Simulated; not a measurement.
# Simulated STM of Cr monolayer on Nb(110), started ferromagnetic

Aim: Tersoff-Hamann images and vacuum spectra of Cr monolayer on Nb(110), started ferromagnetic.

Main program and level: unnamed code; plane-wave DFT, PBE, built-in PAW, in the first sound run; inputs show where later runs differ.

In doubt: warnings of the run leave room for a lower electronic state, so energies may not be the lowest and differences between runs may mislead.

## (1) Set-up

The cell holds 10 atoms: 8 Nb and 2 Cr. Cell: a = 4.667 Å, b = 3.300 Å, c = 26.120 Å, α = 90.0°, β = 90.0°, γ = 90.0°. Vacuum lies along c.

## (2) Relaxation

The structure is relaxed first, because levels and dipoles at a surface follow the positions of the outer atoms.

Contents of input.yaml:

```yaml
crystal:
  lattice:
    - [4.6669047558, 0.0, 0.0]
    - [0.0, 3.3, 0.0]
    - [0.0, 0.0, 26.1203839893]
  atoms:
    - { symbol: Nb, position: [0.0, 0.0, 0.3254163493] }
    - { symbol: Nb, position: [0.5, 0.5, 0.3254163493] }
    - { symbol: Nb, position: [0.0, 0.5, 0.4147508851] }
    - { symbol: Nb, position: [0.5, 0.0, 0.4147508851] }
    - { symbol: Nb, position: [0.0, 0.0, 0.5040854208] }
    - { symbol: Nb, position: [0.5, 0.5, 0.5040854208] }
    - { symbol: Nb, position: [0.0, 0.5, 0.5934199566] }
    - { symbol: Nb, position: [0.5, 0.0, 0.5934199566] }
    - { symbol: Cr, position: [0.0, 0.0, 0.6745836507], spin: 3.0 }
    - { symbol: Cr, position: [0.5, 0.5, 0.6745836507], spin: 3.0 }
magnetization:
  spin_polarized: true
kpoints:
  mp_grid: { grid: [6, 8, 1] }
hamiltonian:
  xc: pbe
scf:
  occupations: { method: fermi_dirac, width: 0.1 }
  convergence: { dr2_threshold: 1.0e-08 }
efield:
  axis: 3
  dipole_correction: true
  ramp_position: 0.97
  ramp_width: 0.06
relax:
  f_tol: 0.015
  max_steps: 90
  constraints: [{ sites: [0, 1, 2, 3] }]
output:
  write_potential: true
  write_density: true
  volumetric_format: npy
```

On the command line:

```sh
$ dft run input.yaml --threads 4 --pin off --max-ram 6144MiB --backend cpu --events-out ev --progress --plain --runs-dir out
```

Numbers of over 12 decimals in the logs are rounded to 6 here.

Log:

```text
Engine: dft, x86_64-unknown-linux-gnu
Pseudopotentials: kind: paw
Pseudopotential: Nb, paw, valence charge 13, recommended cutoff 420 eV (normal), Nb.paw
Pseudopotential: Cr, paw, valence charge 14, recommended cutoff 420 eV (normal), Cr.paw
Functional definition: PBE
  parameter kappa = 0.804
  parameter beta = 0.066725
  exchange = pbe_x(kappa = kappa, mu = beta*pi^2/3)
  correlation = pbe_c(beta = beta)
Crystal: 10 atoms, lattice volume = 402.274 Å³
Basis set: ecut = 420 eV, 7915 PW (Γ), exchange–correlation on 64×48×360 points (8 copies of the dense FFT grid, shifted against one another)
Bands: 83, of which v1, the nominal top of the filled ones, is band 66 counted from 1 (65 counted from 0)
Symmetry: 8 space group operations
k-points: 20 of 48
Non-local potential: Nb, projectors of the file, l = 0: 3, l = 1: 2, l = 2: 2, l = 3: 1
Non-local potential: Cr, projectors of the file, l = 0: 3, l = 1: 2, l = 2: 3, l = 3: 1
PAW form: soft (Blöchl's): semilocal exchange-correlation on the pseudo side does not see the compensation charge
PAW one-centre angular grid: Nb, 590 points (default); XC on 64 Gauss nodes
PAW one-centre angular grid: Cr, 590 points (default); XC on 64 Gauss nodes
Initial density: superposition of atomic densities (neutral atoms: chi_scale 0, normalization atom)
Starting moments: Σ|m| = 6 μB on 2 of 10 sites
Initial wavefunctions: pseudopotential atomic-orbital guess
Functional: x = pbe(κ = 0.804, μ = 0.219515), c = pbe(β = 0.066725)
SCF iter   1: F=—  HF=-43175.324609 eV  |F-HF|=—  |Δ(HF+E_count)|=         —  Δρ=4.31e-2 (↑4.31e-2 ↓3.50e-2)  dr2=1.48e2  dr2_m=1.67e-1  M=5.245 μB ∫|m|=6.087 μB  β_m=1.00  ethr=3.10e-3  p=-0.000 e·Å  D=-2.67e-7 V/Å  ΔV_dip=0.00 eV  dr2_dipole=3.20e0  V_vac-E_F(+/−)=6.82/6.82 eV  ⟨swp⟩=9.4  Hψ=16467  notcnv=0
Mixer restart at iter 1: flushing history
efield: sawtooth ramp at fractional position 0.9700 (set: `efield.ramp_position`, or a place that a band, a saddle search or an elastic batch's reference lends), width 0.0600; the density the first Hamiltonian is built on has a dipole p = -0.000 e·Å; the dipole correction subtracts the counter field D = -2.67e-7 V/Å, which shifts the + side's vacuum level by +0.00 eV against the − side's; the planar-averaged density in the ramp window peaks in size at 4.1e-6 e/Å³
preconditioner: auto → LDOS  [metal: Δε(μ)=0.007 eV  Ē_g=3.989 eV  σ=0.100 eV  W_gap=0.02  n_scr=70 (ndim 8)  ℏωp=13.4 eV  f_vac=0.497  D(μ)=12.23/eV (n_scr^D=82)]
spin=Collinear: LDOS preconditioning applied to the charge; magnetization (m = ρ↑ − ρ↓) channel mixes plain (no charge-response kernel on spin).
SCF iter   2: F=—  HF=-43170.329048 eV  |F-HF|=—  |Δ(HF+E_count)|=    5.00e0  Δρ=2.57e-2 (↑1.99e-2 ↓2.57e-2)  dr2=5.40e1  dr2_m=8.81e-2  M=5.342 μB ∫|m|=6.527 μB  β_m=0.47  ethr=3.10e-3  p=-0.029 e·Å  D=-1.31e-2 V/Å  ΔV_dip=0.34 eV  dr2_dipole=1.63e-2  V_vac-E_F(+/−)=6.04/5.69 eV  ⟨swp⟩=3.6  Hψ=7112  notcnv=0  defer=26
density mixer auto → msr1: a metal under ldos (density of states about μ 2.33 of a free-electron gas's, 70 screened modes)
SCF iter   3: F=—  HF=-43168.092804 eV  |F-HF|=—  |Δ(HF+E_count)|=    2.24e0  Δρ=1.10e-2 (↑9.04e-3 ↓1.10e-2)  dr2=1.34e0  dr2_m=2.41e-1  M=5.373 μB ∫|m|=6.970 μB  β_m=0.62  ethr=3.10e-3  p=0.005 e·Å  D=2.38e-3 V/Å  ΔV_dip=-0.06 eV  dr2_dipole=7.26e-1  V_vac-E_F(+/−)=4.23/4.30 eV  ⟨swp⟩=5.7  Hψ=9698  notcnv=0  defer=18
SCF iter   4: F=—  HF=-43168.296191 eV  |F-HF|=—  |Δ(HF+E_count)|=   2.03e-1  Δρ=5.63e-3 (↑5.63e-3 ↓3.55e-3)  dr2=1.41e-1  dr2_m=6.02e-2  M=5.514 μB ∫|m|=7.045 μB  β_m=0.65  ethr=1.02e-3  p=0.075 e·Å  D=3.36e-2 V/Å  ΔV_dip=-0.88 eV  dr2_dipole=1.66e-5  V_vac-E_F(+/−)=3.80/4.68 eV  ⟨swp⟩=3.8  Hψ=4902  notcnv=0  defer=13
SCF iter   5: F=—  HF=-43168.374587 eV  |F-HF|=—  |Δ(HF+E_count)|=         —  Δρ=7.15e-3 (↑7.15e-3 ↓5.33e-3)  dr2=5.18e-2  dr2_m=1.41e-1  M=6.032 μB ∫|m|=7.552 μB  β_m=0.65  ethr=1.07e-4  p=0.085 e·Å  D=3.82e-2 V/Å  ΔV_dip=-1.00 eV  dr2_dipole=2.32e-2  V_vac-E_F(+/−)=3.64/4.64 eV  ⟨swp⟩=2.8  Hψ=5463  notcnv=0  defer=5
SCF iter   6: F=—  HF=-43168.359678 eV  |F-HF|=—  |Δ(HF+E_count)|=   1.49e-2  Δρ=3.38e-3 (↑3.38e-3 ↓2.57e-3)  dr2=1.50e-2  dr2_m=3.17e-2  M=6.077 μB ∫|m|=7.618 μB  β_m=0.83  ethr=3.92e-5  p=0.083 e·Å  D=3.71e-2 V/Å  ΔV_dip=-0.97 eV  dr2_dipole=5.34e-3  V_vac-E_F(+/−)=3.64/4.61 eV  ⟨swp⟩=1.8  Hψ=3803  notcnv=0  defer=4
SCF iter   7: F=—  HF=-43168.356580 eV  |F-HF|=—  |Δ(HF+E_count)|=   3.10e-3  Δρ=2.78e-4 (↑2.78e-4 ↓1.86e-4)  dr2=1.27e-3  dr2_m=8.40e-5  M=6.104 μB ∫|m|=7.679 μB  β_m=0.71  ethr=1.13e-5  p=0.081 e·Å  D=3.66e-2 V/Å  ΔV_dip=-0.96 eV  dr2_dipole=2.97e-5  V_vac-E_F(+/−)=3.60/4.55 eV  ⟨swp⟩=2.6  Hψ=5703  notcnv=0  defer=4
SCF iter   8: F=—  HF=-43168.356375 eV  |F-HF|=—  |Δ(HF+E_count)|=   2.05e-4  Δρ=7.86e-5 (↑7.86e-5 ↓6.94e-5)  dr2=8.26e-5  dr2_m=9.42e-6  M=6.111 μB ∫|m|=7.689 μB  β_m=0.73  ethr=9.64e-7  p=0.081 e·Å  D=3.65e-2 V/Å  ΔV_dip=-0.95 eV  dr2_dipole=3.30e-6  V_vac-E_F(+/−)=3.60/4.55 eV  ⟨swp⟩=3.2  Hψ=6618  notcnv=0  defer=4
SCF iter   9: F=—  HF=-43168.356415 eV  |F-HF|=—  |Δ(HF+E_count)|=   4.01e-5  Δρ=3.35e-5 (↑3.35e-5 ↓3.19e-5)  dr2=1.91e-5  dr2_m=2.80e-6  M=6.111 μB ∫|m|=7.694 μB  β_m=0.79  ethr=6.25e-8  p=0.081 e·Å  D=3.64e-2 V/Å  ΔV_dip=-0.95 eV  dr2_dipole=9.80e-6  V_vac-E_F(+/−)=3.59/4.55 eV  ⟨swp⟩=2.6  Hψ=5170  notcnv=0  defer=4
SCF iter  10: F=—  HF=-43168.356422 eV  |F-HF|=—  |Δ(HF+E_count)|=   6.65e-6  Δρ=1.27e-5 (↑1.27e-5 ↓1.18e-5)  dr2=2.92e-6  dr2_m=3.78e-7  M=6.111 μB ∫|m|=7.697 μB  β_m=0.80  ethr=1.45e-8  p=0.081 e·Å  D=3.65e-2 V/Å  ΔV_dip=-0.95 eV  dr2_dipole=4.25e-7  V_vac-E_F(+/−)=3.59/4.54 eV  ⟨swp⟩=2.1  Hψ=4584  notcnv=0  defer=4
SCF iter  11: F=—  HF=-43168.356423 eV  |F-HF|=—  |Δ(HF+E_count)|=   1.20e-6  Δρ=5.06e-6 (↑5.06e-6 ↓4.53e-6)  dr2=7.81e-7  dr2_m=4.13e-8  M=6.111 μB ∫|m|=7.698 μB  β_m=0.77  ethr=2.21e-9  p=0.081 e·Å  D=3.65e-2 V/Å  ΔV_dip=-0.95 eV  dr2_dipole=1.25e-7  V_vac-E_F(+/−)=3.59/4.54 eV  ⟨swp⟩=3.2  Hψ=6557  notcnv=0  defer=4
SCF iter  12: F=—  HF=-43168.356423 eV  |F-HF|=—  |Δ(HF+E_count)|=   2.59e-7  Δρ=7.36e-6 (↑7.36e-6 ↓3.39e-6)  dr2=1.07e-7  dr2_m=9.82e-8  M=6.111 μB ∫|m|=7.698 μB  β_m=0.72  ethr=5.92e-10  p=0.081 e·Å  D=3.65e-2 V/Å  ΔV_dip=-0.95 eV  dr2_dipole=8.79e-9  V_vac-E_F(+/−)=3.59/4.54 eV  ⟨swp⟩=2.1  Hψ=4661  notcnv=0  defer=4
[...]
Mixer restart at iter 4: flushing history
SCF iter   5: F=—  HF=-43168.401203 eV  |F-HF|=—  |Δ(HF+E_count)|=   1.91e-4  Δρ=1.57e-4 (↑1.11e-4 ↓1.57e-4)  dr2=2.02e-4  dr2_m=5.67e-5  M=5.425 μB ∫|m|=7.053 μB  β_m=0.80  ethr=1.12e-6  p=0.080 e·Å  D=3.61e-2 V/Å  ΔV_dip=-0.94 eV  dr2_dipole=1.67e-5  V_vac-E_F(+/−)=3.59/4.54 eV  ⟨swp⟩=2.1  Hψ=4599  notcnv=0  defer=7
SCF iter   6: F=—  HF=-43168.401236 eV  |F-HF|=—  |Δ(HF+E_count)|=   3.23e-5  Δρ=1.51e-4 (↑1.51e-4 ↓6.92e-5)  dr2=5.25e-5  dr2_m=4.17e-5  M=5.433 μB ∫|m|=7.061 μB  β_m=0.66  ethr=1.53e-7  p=0.080 e·Å  D=3.62e-2 V/Å  ΔV_dip=-0.94 eV  dr2_dipole=3.11e-6  V_vac-E_F(+/−)=3.59/4.54 eV  ⟨swp⟩=2.0  Hψ=4705  notcnv=0  defer=7
SCF iter   7: F=—  HF=-43168.401221 eV  |F-HF|=—  |Δ(HF+E_count)|=   1.45e-5  Δρ=1.78e-5 (↑1.78e-5 ↓1.36e-5)  dr2=2.58e-6  dr2_m=7.83e-7  M=5.431 μB ∫|m|=7.060 μB  β_m=0.79  ethr=3.98e-8  p=0.081 e·Å  D=3.63e-2 V/Å  ΔV_dip=-0.95 eV  dr2_dipole=3.12e-7  V_vac-E_F(+/−)=3.59/4.54 eV  ⟨swp⟩=2.7  Hψ=5945  notcnv=0  defer=7
SCF iter   8: F=—  HF=-43168.401222 eV  |F-HF|=—  |Δ(HF+E_count)|=   7.50e-7  Δρ=2.47e-5 (↑2.47e-5 ↓1.14e-5)  dr2=1.25e-6  dr2_m=1.13e-6  M=5.432 μB ∫|m|=7.062 μB  β_m=0.89  ethr=1.95e-9  p=0.081 e·Å  D=3.63e-2 V/Å  ΔV_dip=-0.95 eV  dr2_dipole=1.79e-7  V_vac-E_F(+/−)=3.59/4.54 eV  ⟨swp⟩=2.8  Hψ=5152  notcnv=0  defer=7
SCF iter   9: F=—  HF=-43168.401222 eV  |F-HF|=—  |Δ(HF+E_count)|=   1.90e-7  Δρ=4.49e-6 (↑4.49e-6 ↓2.96e-6)  dr2=1.33e-7  dr2_m=4.19e-8  M=5.432 μB ∫|m|=7.062 μB  β_m=0.74  ethr=9.50e-10  p=0.081 e·Å  D=3.63e-2 V/Å  ΔV_dip=-0.95 eV  dr2_dipole=3.61e-8  V_vac-E_F(+/−)=3.59/4.54 eV  ⟨swp⟩=2.1  Hψ=5993  notcnv=0  defer=7
SCF iter  10: F=—  HF=-43168.401222 eV  |F-HF|=—  |Δ(HF+E_count)|=   1.55e-8  Δρ=1.68e-6 (↑1.68e-6 ↓1.15e-6)  dr2=2.13e-8  dr2_m=6.35e-9  M=5.433 μB ∫|m|=7.062 μB  β_m=0.86  ethr=1.01e-10  p=0.081 e·Å  D=3.63e-2 V/Å  ΔV_dip=-0.95 eV  dr2_dipole=1.22e-8  V_vac-E_F(+/−)=3.59/4.54 eV  ⟨swp⟩=2.8  Hψ=5705  notcnv=0  defer=7
SCF iter  11: F=-43168.401222 eV  HF=-43168.401222 eV  |F-HF|=2.69e-10  |Δ(HF+E_count)|=   1.44e-8  Δρ=3.68e-7 (↑3.68e-7 ↓3.48e-7)  dr2=1.33e-9  dr2_m=3.11e-10  M=5.433 μB ∫|m|=7.062 μB  ethr=7.58e-12  p=0.081 e·Å  D=3.63e-2 V/Å  ΔV_dip=-0.95 eV  dr2_dipole=1.22e-13  V_vac-E_F(+/−)=3.59/4.54 eV  ⟨swp⟩=7.3  Hψ=20849  notcnv=0
SCF 3 converged in 11 iterations: F = -43168.401222 eV  dr2 = 1.33e-9
relax step   3: F+E_penalty+E_count = -43168.40122186 eV  Δ(F+E_penalty+E_count) = -6.034e-3 eV  max|allowed force component| = 7.197e-3 eV/Å  Δτ_max = 0.0632 Å  (11 SCF iters, accepted)
NSCF: frozen V_eff on 20 k-points
the search or the solves at the SCF's close seem to have found levels that the self-consistency loop had missed (the run counts 2). By its estimate they hold under 1e-12 electrons; where the run keeps them, the occupations were computed again with them
WARN: The output density's exchange-correlation potential varies sharply where the density is thin. Do not read a vacuum level from v_tot or v_xc, or from such a field of the output density. On a cell that repeats whose density bears no net charge and no dipole along the vacuum's axis use v_es (v_loc + v_h of the components); under efield.dipole_correction with no amplitude use v_es + v_field, which holds any externa [...]
WARN: an SCF from antiferromagnetic starting moments (0.00, 0.00, 0.00, 0.00, 0.00, 0.00, 0.00, 0.00, -3.00, 3.00 Bohr magnetons, atom by atom) was not made, by what the run has read of turns of its moments that order reads lower: the deck asks for what bars it, or types moments that do (magnetization.spin_polarized, in the input reference, names some of the keys), or the run goes by scf.lower_state_search: light, the default, which as a rule tries one only behind a close that has lost an order of both signs, or on which an open d or half-filled 4f shell of a PAW file has lost a moment that was set nearer to Hund's than to what is left; [rest of the remark cut]
SCF converged after 11 iterations
Magnetization: 5.4325 μB (68.7163 up, 63.2837 down)
Absolute magnetization: 7.0640 μB (∫|ρ↑−ρ↓|, with the PAW one-centre terms)
Spin contamination: 1.0488 ħ² per cell (⟨S²⟩ above its minimum at these occupations)
Per-site moments (μB) at R_I (Å): [(-0.00314682, 1.178877), (-0.00314682, 1.178877), (-0.011172, 1.178877), (-0.011172, 1.178877), (0.018273, 1.178877), (0.018273, 1.178877), (-0.254519, 1.070510), (-0.254519, 1.070510), (2.631933, 1.070510), (2.631933, 1.070510)]
Free energy (F): -43168.401222 eV
Harris-Foulkes:  -43168.401222 eV  (|F-HF|=2.69e-10)
Internal energy: -43167.936851 eV  (E = F + TS)
E sigma→0 (E₀):  -43168.169037 eV
Entropy (-TS):   -0.464371 eV (-46.437 meV/atom)
Fermi energy:    5.308322 eV
Dipole field:    D = 0.036285 V/Å  (p = 0.080666 e·Å, saw-weighted, corrected)
Work function:   Φ+ = 3.5918 eV   Φ− = 4.5396 eV
Levels:          The Fermi level and band energies are counted from a zero that moves with the ramp; work functions are not
--- Per-component energies (eV) ---
  E_band       = -2517.039964
  E_kinetic    = 3836.274390
  E_local      = -151914.731192  (includes V_loc(G=0)·N_el)
  E_nonlocal   = 1128.122240
  E_hartree    = 73917.403330
  E_xc         = -1676.354190
  E_vxc        = -2049.890999  (∫ρ·V_xc dr)
  E_paw        = -26984.546209  (= ΣΔE_a)
  E_vpaw       = -1351.020999  (= ΣTr[D̂ρ^β])
  E_aug_tail   = 0.000786  (compensation charges beyond the density's cutoff)
  E_efield     = 0.001464  (sawtooth field / dipole correction)
  E_vefield    = -0.593077  (∫n·V_field dr)
  E_ewald      = 58525.892530
  E_smearing   = -0.464371  (= −TS)
  E_closure    = 0.000000  (closes the sum)
  Σ components = -43168.401222   (vs F -43168.401222, Δ=0.00e0)
--- Forces (eV/Å), atoms counted from 1 ---
  atom   1  Nb    -0.00000000     0.00000000     0.31431796
  atom   2  Nb    -0.00000000     0.00000000     0.31431796
  atom   3  Nb     0.00000000     0.00000000    -0.33475278
  atom   4  Nb     0.00000000     0.00000000    -0.33475278
  atom   5  Nb    -0.00000000     0.00000000     0.00719715
  atom   6  Nb    -0.00000000     0.00000000     0.00719715
  atom   7  Nb    -0.00000000    -0.00000000     0.00619943
  atom   8  Nb    -0.00000000    -0.00000000     0.00619943
  atom   9  Cr    -0.00000000    -0.00000000     0.00703935
  atom  10  Cr    -0.00000000    -0.00000000     0.00703935
  max |Σ_I F_I| component: 2.24e-6 eV/Å
--- Band table (eV; the first three rows and the last of 40) ---
  k-point 0 ↑: bands = [... 62 lower, 4.8677, 4.9043, 4.9900, 5.1980, 5.3840, 5.4484, 5.6619, 5.8025, ... 13 higher]
  k-point 1 ↑: bands = [... 62 lower, 4.6810, 4.7527, 4.9343, 5.0312, 5.2427, 5.3726, 5.4086, 5.4171, ... 13 higher]
  k-point 2 ↑: bands = [... 62 lower, 4.3770, 4.5355, 4.5879, 4.9032, 4.9978, 5.0451, 5.1349, 5.3483, ... 13 higher]
  k-point 19 ↓: bands = [... 62 lower, 5.8290, 5.8290, 6.1767, 6.1767, 6.3188, 6.3188, 7.3434, 7.3434, ... 13 higher]
--- Relaxed structure (3 steps of the walk, 3 accepted, 0 SCFs on fresh bases) ---
  F+E_penalty+E_count = -43168.40122186 eV   max|allowed force component| = 7.197e-3 eV/Å
  atoms:
    - { symbol: Nb, position: [0.0, 0.0, 0.325416] }
    - { symbol: Nb, position: [0.5, 0.500000, 0.325416] }
    - { symbol: Nb, position: [0.0, 0.500000, 0.414751] }
    - { symbol: Nb, position: [0.5, 0.0, 0.414751] }
    - { symbol: Nb, position: [-1.5873004013027606e-19, 0, 0.504596] }
    - { symbol: Nb, position: [0.5, 0.500000, 0.504596] }
    - { symbol: Nb, position: [-4.2033601241894945e-19, 0.500000, 0.594773] }
    - { symbol: Nb, position: [0.5, 0, 0.594773] }
    - { symbol: Cr, position: [9.703813886690023e-19, 0, 0.671460] }
    - { symbol: Cr, position: [0.5, 0.500000, 0.671460] }
```

Elapsed: 1.7 min, on 4 threads of Intel Xeon Platinum 8375C at 2.90GHz (Ice Lake), shared host; peak memory 1.7 GiB.

Relaxation path:

| step | energy less that of the first step (eV) | largest force component (eV/Å) |
| --- | --- | --- |
| 1 | 0.0000 | 0.4189 |
| 2 | -0.0388 | 0.0804 |
| 3 | -0.0448 | 0.0072 |

Forces are held to the 8 operations that the run works with; a distortion that breaks them can't arise in this run.

The atoms that moved most (Å):

| atom | dx | dy | dz | length |
| --- | --- | --- | --- | --- |
| Cr10 | 0.000 | 0.000 | -0.082 | 0.082 |
| Cr9 | 0.000 | 0.000 | -0.082 | 0.082 |
| Nb7 | 0.000 | 0.000 | 0.035 | 0.035 |
| Nb8 | 0.000 | 0.000 | 0.035 | 0.035 |
| Nb5 | 0.000 | 0.000 | 0.013 | 0.013 |
| Nb6 | 0.000 | 0.000 | 0.013 | 0.013 |

This step gave:

```
energy at zero smearing        : -43168.1690 eV
total moment                   : 5.433 μB
work function, upper face      : 3.592 eV
work function, lower face      : 4.540 eV
dipole along the normal        : 0.08067 e·Å
step between the vacuum levels : -0.9478 eV
```

Site moment by atom:

| atom | site moment (μB) |
| --- | --- |
| Nb1 | 0.00 |
| Nb2 | 0.00 |
| Nb3 | -0.01 |
| Nb4 | -0.01 |
| Nb5 | 0.02 |
| Nb6 | 0.02 |
| Nb7 | -0.25 |
| Nb8 | -0.25 |
| Cr9 | 2.63 |
| Cr10 | 2.63 |

The relaxation took 3 steps and lowered the energy by 0.045 eV; the largest force on the free atoms ends at 0.0072 eV/Å.

The work function of the upper face is 3.59 eV.

[end of part 1 of 3]

[Logs are printed without paths, hosts, clocks, repeated set-up lines and the standing remarks that a program may print on its own settings, such as how far it seeks lower states.]

[Hosts, paths, dates, database ids (printed as entryN), source tags and the programs' standing remarks are cut or masked in the printed files.]
